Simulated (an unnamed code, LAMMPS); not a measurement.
# Li+ PF6- in trimethyl phosphate and 1,3-dioxolane at 400 K (173 atoms) in motion, part 2 of 3

How do the atoms of Li+ PF6- in trimethyl phosphate and 1,3-dioxolane at 400 K (173 atoms) move, and what local order do they keep?

unnamed code; Kohn-Sham DFT, PBE+D3(BJ), PAW (set soft_2), plane waves.

The cell: 33 C, 34 O, 8 P, 84 H, 12 F and 2 Li. The network of contacts between molecules at the start is that of the classical potential that made the cell. The density was typed from a rule of thumb and may lie off the real one at this temperature. Sampling is at Γ alone, for a cell whose shortest periodic width is 13 Å.

So far. Step 3 (Single point at the start): Neighbours are counted within 1.34 Å (H-C), 1.73 Å (O-C), 2.08 Å (O-P), 2.27 Å (O-Li), 1.85 Å (C-C), 2.00 Å (F-P), 2.16 Å (F-Li).

### Step 4. Dynamics at 400 K

A Nosé–Hoover thermostat steers the temperature while disturbing the dynamics little. The time step is 0.5 fs, short enough for the stretching of bonds to hydrogen.

File input.yaml:

```yaml
crystal:
  lattice:
    - [12.5481, 0.0, 0.0]
    - [0.0, 12.5481, 0.0]
    - [0.0, 0.0, 12.5481]
  atoms:
    [... the 173 atom lines of step 3 ...]
kpoints:
  mp_grid: { grid: [1, 1, 1] }
hamiltonian:
  xc: pbe
  dispersion: d3bj
scf:
  occupations: { method: fermi_dirac, width: 0.025 }
output:
  forces: true
md:
  timestep: 0.5
  n_steps: 180
  ensemble: nvt_nose_hoover
  temperature: 400
  initial_velocities: maxwell_boltzmann
  seed: 6911
```

Command:

```sh
$ dft run input.yaml --threads 4 --pin off --max-ram 8192MiB --backend cpu --events-out ev --progress --plain --runs-dir out
```

Numbers of over 12 decimals in the logs are rounded to 6 here.

What it wrote:

```text
Warning: md: disabling space-group detection — thermal motion breaks the input geometry's symmetry, so no spatial operation reduces the k-mesh or symmetrises the density; time reversal is kept, so that k and −k are solved as one point where they differ and the mesh holds both, and exact exchange and, on two spinor components, a DFT+U term hold to it where the run has them: [...]
[...]
Crystal: 173 atoms, lattice volume = 1975.759 Å³
Basis set: ecut = 420 eV, 38497 PW (Γ), exchange–correlation on 180×180×180 points (8 copies of the dense FFT grid, shifted against one another)
Bands: 448, of which v1, the nominal top of the filled ones, is band 275 counted from 1 (274 counted from 0)
Symmetry: 1 space group operations
k-points: 1
[...]
SCF iter   1: F=—  HF=-45075.533183 eV  |F-HF|=—  |Δ(HF+E_count)|=         —  Δρ=5.79e-3  dr2=8.24e-1  ethr=1.77e-3  ⟨swp⟩=6.0  Hψ=2214  notcnv=0  defer=150
[...]
SCF iter  10: F=-45075.310088 eV  HF=-45075.310088 eV  |F-HF|=1.59e-8  |Δ(HF+E_count)|=   4.71e-8  Δρ=1.70e-6  dr2=5.96e-8  ethr=1.82e-11  ⟨swp⟩=6.0  Hψ=1257  notcnv=0
SCF 1 converged in 10 iterations: F = -45075.310088 eV  dr2 = 5.96e-8
[...]
md step     0: t =     0.00 fs  T =   400.0 K  F+E_penalty+E_count = -45075.31008808 eV  E_kin = 8.893088 eV  conserved = -45066.41700015 eV  (10 SCF iters)
[... from here on, the SCF cycles and remarks between the steps are left out ...]
md step     1: t =     0.50 fs  T =   406.1 K  F+E_penalty+E_count = -45075.44800319 eV  E_kin = 9.028401 eV  conserved = -45066.41960127 eV  (8 SCF iters)
md step     2: t =     1.00 fs  T =   413.8 K  F+E_penalty+E_count = -45075.62295533 eV  E_kin = 9.200420 eV  conserved = -45066.42252673 eV  (8 SCF iters)
md step     3: t =     1.50 fs  T =   421.1 K  F+E_penalty+E_count = -45075.78768157 eV  E_kin = 9.362928 eV  conserved = -45066.42472070 eV  (8 SCF iters)
md step     4: t =     2.00 fs  T =   426.5 K  F+E_penalty+E_count = -45075.90687202 eV  E_kin = 9.481586 eV  conserved = -45066.42520374 eV  (8 SCF iters)
md step     5: t =     2.50 fs  T =   429.5 K  F+E_penalty+E_count = -45075.97199973 eV  E_kin = 9.548184 eV  conserved = -45066.42365291 eV  (5 SCF iters)
md step     6: t =     3.00 fs  T =   431.1 K  F+E_penalty+E_count = -45076.00572686 eV  E_kin = 9.584644 eV  conserved = -45066.42080310 eV  (4 SCF iters)
md step     7: t =     3.50 fs  T =   433.2 K  F+E_penalty+E_count = -45076.05054792 eV  E_kin = 9.631967 eV  conserved = -45066.41814753 eV  (4 SCF iters)
md step     8: t =     4.00 fs  T =   437.6 K  F+E_penalty+E_count = -45076.14639333 eV  E_kin = 9.728797 eV  conserved = -45066.41696668 eV  (4 SCF iters)
md step     9: t =     4.50 fs  T =   445.0 K  F+E_penalty+E_count = -45076.31127372 eV  E_kin = 9.892862 eV  conserved = -45066.41753713 eV  (4 SCF iters)
md step    10: t =     5.00 fs  T =   455.0 K  F+E_penalty+E_count = -45076.53640906 eV  E_kin = 10.115947 eV  conserved = -45066.41928072 eV  (8 SCF iters)
md step    11: t =     5.50 fs  T =   466.5 K  F+E_penalty+E_count = -45076.79421206 eV  E_kin = 10.371187 eV  conserved = -45066.42145787 eV  (5 SCF iters)
md step    12: t =     6.00 fs  T =   477.9 K  F+E_penalty+E_count = -45077.04965518 eV  E_kin = 10.624078 eV  conserved = -45066.42352885 eV  (4 SCF iters)
md step    13: t =     6.50 fs  T =   487.6 K  F+E_penalty+E_count = -45077.26922275 eV  E_kin = 10.841440 eV  conserved = -45066.42513727 eV  (4 SCF iters)
md step    14: t =     7.00 fs  T =   494.6 K  F+E_penalty+E_count = -45077.42681082 eV  E_kin = 10.997313 eV  conserved = -45066.42612504 eV  (5 SCF iters)
md step    15: t =     7.50 fs  T =   498.2 K  F+E_penalty+E_count = -45077.50646860 eV  E_kin = 11.075691 eV  conserved = -45066.42654003 eV  (4 SCF iters)
md step    16: t =     8.00 fs  T =   497.9 K  F+E_penalty+E_count = -45077.50206770 eV  E_kin = 11.070347 eV  conserved = -45066.42648009 eV  (4 SCF iters)
md step    17: t =     8.50 fs  T =   494.0 K  F+E_penalty+E_count = -45077.41595960 eV  E_kin = 10.983644 eV  conserved = -45066.42594206 eV  (4 SCF iters)
md step    18: t =     9.00 fs  T =   487.0 K  F+E_penalty+E_count = -45077.25873119 eV  E_kin = 10.826234 eV  conserved = -45066.42487383 eV  (4 SCF iters)
md step    19: t =     9.50 fs  T =   477.5 K  F+E_penalty+E_count = -45077.04948748 eV  E_kin = 10.617196 eV  conserved = -45066.42332405 eV  (5 SCF iters)
md step    20: t =    10.00 fs  T =   467.0 K  F+E_penalty+E_count = -45076.81465043 eV  E_kin = 10.382782 eV  conserved = -45066.42148124 eV  (8 SCF iters)
md step    21: t =    10.50 fs  T =   456.7 K  F+E_penalty+E_count = -45076.58452724 eV  E_kin = 10.152976 eV  conserved = -45066.41968936 eV  (5 SCF iters)
md step    22: t =    11.00 fs  T =   447.8 K  F+E_penalty+E_count = -45076.38738843 eV  E_kin = 9.955486 eV  conserved = -45066.41852504 eV  (4 SCF iters)
md step    23: t =    11.50 fs  T =   441.1 K  F+E_penalty+E_count = -45076.24057489 eV  E_kin = 9.807067 eV  conserved = -45066.41858050 eV  (4 SCF iters)
[...]
md step   173: t =    86.50 fs  T =   454.7 K  F+E_penalty+E_count = -45077.21372878 eV  E_kin = 10.109273 eV  conserved = -45066.42210475 eV  (5 SCF iters)
md step   174: t =    87.00 fs  T =   458.6 K  F+E_penalty+E_count = -45077.30938699 eV  E_kin = 10.196476 eV  conserved = -45066.42239688 eV  (4 SCF iters)
md step   175: t =    87.50 fs  T =   462.9 K  F+E_penalty+E_count = -45077.41398868 eV  E_kin = 10.291992 eV  conserved = -45066.42317354 eV  (4 SCF iters)
md step   176: t =    88.00 fs  T =   467.0 K  F+E_penalty+E_count = -45077.51487660 eV  E_kin = 10.383013 eV  conserved = -45066.42457578 eV  (4 SCF iters)
md step   177: t =    88.50 fs  T =   469.9 K  F+E_penalty+E_count = -45077.58951392 eV  E_kin = 10.447202 eV  conserved = -45066.42641246 eV  (5 SCF iters)
md step   178: t =    89.00 fs  T =   470.3 K  F+E_penalty+E_count = -45077.60912181 eV  E_kin = 10.456531 eV  conserved = -45066.42796292 eV  (4 SCF iters)
md step   179: t =    89.50 fs  T =   467.2 K  F+E_penalty+E_count = -45077.54951768 eV  E_kin = 10.387607 eV  conserved = -45066.42849176 eV  (4 SCF iters)
md step   180: t =    90.00 fs  T =   460.2 K  F+E_penalty+E_count = -45077.40214526 eV  E_kin = 10.232175 eV  conserved = -45066.42777378 eV  (9 SCF iters)
SCF converged after 9 iterations
Free energy (F): -45077.402145 eV
[...]
Internal energy: -45077.402145 eV  (E = F + TS)
E sigma→0 (E₀):  -45077.402145 eV
Fermi energy:    1.763726 eV
[...]
--- Forces (eV/Å), atoms counted from 1 ---
  atom   1  C     -0.22361945    -0.90131797     2.57215771
  atom   2  O      0.08355892     0.76145008    -2.46022937
  atom   3  P     -2.30394575     0.15527623    -0.24422658
  atom   4  O      1.55400410    -0.18081387     0.36259528
  atom   5  O      0.40687087    -0.21670537     1.31706649
  atom   6  C      1.76779135     1.06617892    -0.22822804
  atom   7  O     -1.39876621    -1.88170251    -0.01229483
  atom   8  C      0.82804187     1.15608539    -0.21222323
  atom   9  H      0.35501900     0.07121382    -0.52172263
  atom  10  H      0.40740745     0.53958683    -0.35908058
  atom  11  H     -0.05967259     0.02266496    -0.28188742
  atom  12  H     -0.65728755    -0.30636223    -0.40536697
  atom  13  H      0.02735429     0.01726182     0.15732907
  atom  14  H     -1.14814119    -0.01280850     0.21236643
[...]
atom 172  Li     0.15991730     0.10747276    -0.00305099
  atom 173  Li     0.15325388    -0.22895606     0.25656986
  max |Σ_I F_I| component: 9.92e-5 eV/Å
--- MD trajectory: 180 steps, t = 0.0 → 90.0 fs ---
  final state: T = 460.2 K   F+E_penalty+E_count = -45077.40214526 eV   E_kin = 10.232175 eV
  conserved energy: peak-to-peak 1.238e-2 eV (7.156e-5 eV/atom) over 90.0 fs
```

The job ended after 32 min (4 threads of Arm Neoverse V2, shared host; peak memory 3 GiB; 2.1 h of CPU time).

The program notes that it switched symmetry off.

The trajectory, sampled:

```tsv
time (fs)	T (K)	potential (meV/atom)	conserved (meV/atom)
0.0	400	0.0	0.00
6.0	478	-10.1	-0.04
12.0	437	-4.8	-0.02
18.0	427	-3.7	-0.03
24.0	435	-4.9	-0.02
30.0	412	-2.1	-0.02
36.0	423	-3.7	-0.01
42.0	446	-6.9	-0.03
48.0	400	-1.3	-0.01
54.0	456	-8.8	-0.05
60.0	413	-3.7	-0.03
66.0	459	-9.9	-0.06
72.0	434	-7.2	-0.05
78.0	439	-8.3	-0.05
84.0	436	-8.4	-0.04
90.0	460	-12.1	-0.06
```

Mean square displacement from the first frame to the last: C 0.21 Å², O 0.17 Å², P 0.077 Å², H 0.66 Å², F 0.11 Å², Li 0.14 Å².

Table of mean square displacement by time lag:

```tsv
time lag (fs)	C (Å²)	F (Å²)	H (Å²)	Li (Å²)	O (Å²)	P (Å²)
0.5	2.4e-5	1.7e-5	2.5e-4	3.2e-5	1.9e-5	9.1e-6
2.0	3.8e-4	2.7e-4	0.00381	5.0e-4	3.1e-4	1.5e-4
4.0	0.00146	0.00109	0.0135	0.00198	0.00121	5.7e-4
6.0	0.00310	0.00242	0.0255	0.00437	0.00264	0.00126
7.5	0.00461	0.00373	0.0343	0.00673	0.00401	0.00192
9.5	0.00691	0.00586	0.0451	0.0106	0.00614	0.00297
11.5	0.00941	0.00838	0.0552	0.0151	0.00855	0.00418
13.0	0.0113	0.0105	0.0621	0.0190	0.0105	0.00517
15.0	0.0139	0.0136	0.0693	0.0247	0.0131	0.00658
17.0	0.0163	0.0168	0.0728	0.0310	0.0157	0.00806
19.0	0.0187	0.0202	0.0731	0.0379	0.0184	0.00959
20.5	0.0203	0.0228	0.0731	0.0434	0.0204	0.0108
22.5	0.0226	0.0262	0.0757	0.0512	0.0230	0.0124
24.5	0.0250	0.0296	0.0830	0.0596	0.0257	0.0141
26.0	0.0270	0.0321	0.0912	0.0663	0.0277	0.0153
28.0	0.0298	0.0354	0.104	0.0755	0.0306	0.0171
30.0	0.0329	0.0384	0.119	0.0852	0.0337	0.0189
32.0	0.0365	0.0412	0.134	0.0953	0.0369	0.0207
33.5	0.0394	0.0432	0.147	0.103	0.0395	0.0222
35.5	0.0437	0.0457	0.165	0.113	0.0431	0.0242
37.5	0.0484	0.0480	0.182	0.124	0.0470	0.0262
39.0	0.0521	0.0495	0.194	0.132	0.0499	0.0279
41.0	0.0571	0.0515	0.206	0.143	0.0540	0.0302
43.0	0.0623	0.0533	0.217	0.153	0.0581	0.0326
45.0	0.0676	0.0550	0.229	0.163	0.0622	0.0351
```

The drift taken off is the plain mean over atoms, not the centre of mass, so with hydrogen in the cell the heavy atoms' values at short lags are too large.

Over the second half of 90 fs the temperature averages 433 K with swings of 19 K r.m.s. The conserved energy stays within 0.072 meV/atom, peak to peak. From first frame to last H has the largest mean square displacement, 0.66 Å² at the end; the farthest move is 1.65 Å. The count of bonds goes from 171 in the first frame to 170 in the last, by one set of cutoffs: 1 pairs passed out of them and 0 came within. The run spans 0.09 ps, too short for its means to be equilibrium values.

### Step 5. Distances and neighbours late in the run

The g(r) is a mean over the second half; what follows it is taken at the last frame.

Bonds before and after, by the cutoffs listed below:

```tsv
pair	bonds before	bonds after	mean before (Å)	mean after (Å)	spread before (Å)	spread after (Å)
H-C	84	84	1.094	1.101	0.032	0.031
O-C	38	38	1.420	1.449	0.033	0.040
O-P	24	24	1.597	1.581	0.066	0.056
O-Li	7	6	2.021	1.948	0.127	0.053
C-C	5	5	1.513	1.557	0.022	0.038
F-P	12	12	1.631	1.654	0.026	0.044
F-Li	1	1	1.919	2.001	0.000	0.000
```

Density 1.27 g/cm³, 11.42 Å³ an atom.

Mean of 14 frames. Pair distribution functions g(r), in bins of 0.2 Å:

```tsv
r (Å)	total	H-H	H-O	H-C	H-F	H-P	H-Li
1.00	1.91	0.00	0.00	10.30	0.00	0.00	0.00
1.20	1.74	0.00	0.00	9.38	0.00	0.00	0.00
1.40	0.94	0.00	0.00	0.00	0.00	0.00	0.00
1.60	0.94	0.38	0.00	0.00	0.00	0.00	0.00
1.80	1.06	4.21	0.03	0.00	0.03	0.00	0.00
2.00	0.88	0.42	3.57	0.12	0.24	0.00	0.00
2.20	1.03	0.45	2.66	0.85	0.43	0.00	0.00
2.40	0.73	0.72	0.41	0.30	0.96	0.04	0.11
2.60	0.78	0.83	0.69	0.48	0.62	0.59	1.53
2.80	0.73	0.81	0.88	0.75	0.98	1.62	0.98
3.00	0.87	0.82	0.88	0.96	0.97	1.55	0.66
3.20	0.96	0.65	1.00	1.25	0.71	1.46	1.15
3.40	0.88	0.78	0.79	0.86	1.15	2.10	1.03
3.60	0.93	1.09	0.81	0.96	1.06	1.63	0.66
3.80	0.92	1.10	0.78	0.86	0.85	0.84	0.87
4.00	1.05	1.16	1.22	1.03	1.07	0.68	1.27
4.20	1.07	1.06	1.50	1.10	1.06	0.49	1.16
4.40	1.09	1.06	1.12	1.21	1.23	0.80	1.11
4.60	1.02	1.05	0.95	1.23	1.07	1.13	0.80
4.80	1.02	1.03	0.83	1.07	1.33	1.06	1.15
5.00	1.04	0.99	0.93	1.11	1.25	1.14	1.10
5.20	1.07	1.04	0.93	1.04	1.23	1.33	0.83
5.40	0.96	0.89	0.98	0.95	1.04	0.93	0.83
5.60	1.02	0.94	1.06	0.88	0.96	1.01	1.30
5.80	1.02	1.02	1.06	0.94	0.87	0.84	1.44
6.00	0.99	1.04	1.02	0.92	0.94	0.93	1.25
6.20	1.02	1.03	0.90	0.98	1.21	0.88	1.14
```

Bonds by pair of elements; cutoffs follow the first minimum of g(r), held within bounds set by covalent radii, and pairs that aren't listed don't count as bonded:

```tsv
pair A-B	cutoff (Å)	bonds	mean length (Å)	spread (Å)	shortest (Å)	B about A	A about B
H-C	1.34	84	1.10	0.031	1.04	1	2.54
O-C	1.73	38	1.45	0.04	1.35	1.12	1.15
O-P	2.08	24	1.58	0.056	1.45	0.706	3
O-Li	2.48	6	1.95	0.053	1.89	0.176	3
C-C	1.85	5	1.56	0.038	1.50	0.303	0.303
F-P	2	12	1.65	0.044	1.57	1	1.5
F-Li	2.23	1	2.00	0	2.00	0.083	0.5
```

How many atoms have how many bonded neighbours:

```tsv
element	mean	1	2	3	4	6
C	4	0	0	0	33	0
F	1.08	11	1	0	0	0
H	1	84	0	0	0	0
Li	3.5	0	0	1	1	0
O	2	2	30	2	0	0
P	4.5	0	0	0	6	2
```

Bond angles (no mean is given where the spread exceeds 20°):

```tsv
angle	count	mean (°)	spread (°)
H-C-O	94	109	4.7
H-C-H	69	110	5
O-P-O	36	109	7
F-P-F	30	-	-
C-C-H	20	114	6.4
```

Bond length by coordination (bonds to H left out):

```tsv
element	coordination	atoms	mean bond length (Å)
F	1	11	1.65
F	2	1	1.86
Li	3	1	1.93
Li	4	1	1.97
O	1	2	1.51
O	2	30	1.53
O	3	2	1.64
P	4	6	1.58
P	6	2	1.65
```

Rings of the network by King's shortest-path rule, up to 12 atoms, one path for each pair of neighbours; H, halogens, alkali and alkaline-earth atoms are left out, and the last column divides by all other atoms, bonded or not:

```tsv
ring size (atoms)	rings	per network atom
5	5	0.067
```

Counting bonds as in the table, all C atoms have 4, 92 % of F atoms have 1, all H atoms have 1 and 50 % of Li atoms have 3 and as many 4 bonded neighbours. The H-C-O angle averages 109° with a spread of 5°. All rings counted have 5 atoms.

[end of part 2 of 3]

[Logs are printed without paths, hosts, clocks, repeated set-up lines and the standing remarks that a program may print on its own settings, such as how far it seeks lower states.]

[Hosts, paths, dates, database ids (printed as entryN), source tags and the programs' standing remarks are cut or masked in the printed files.]
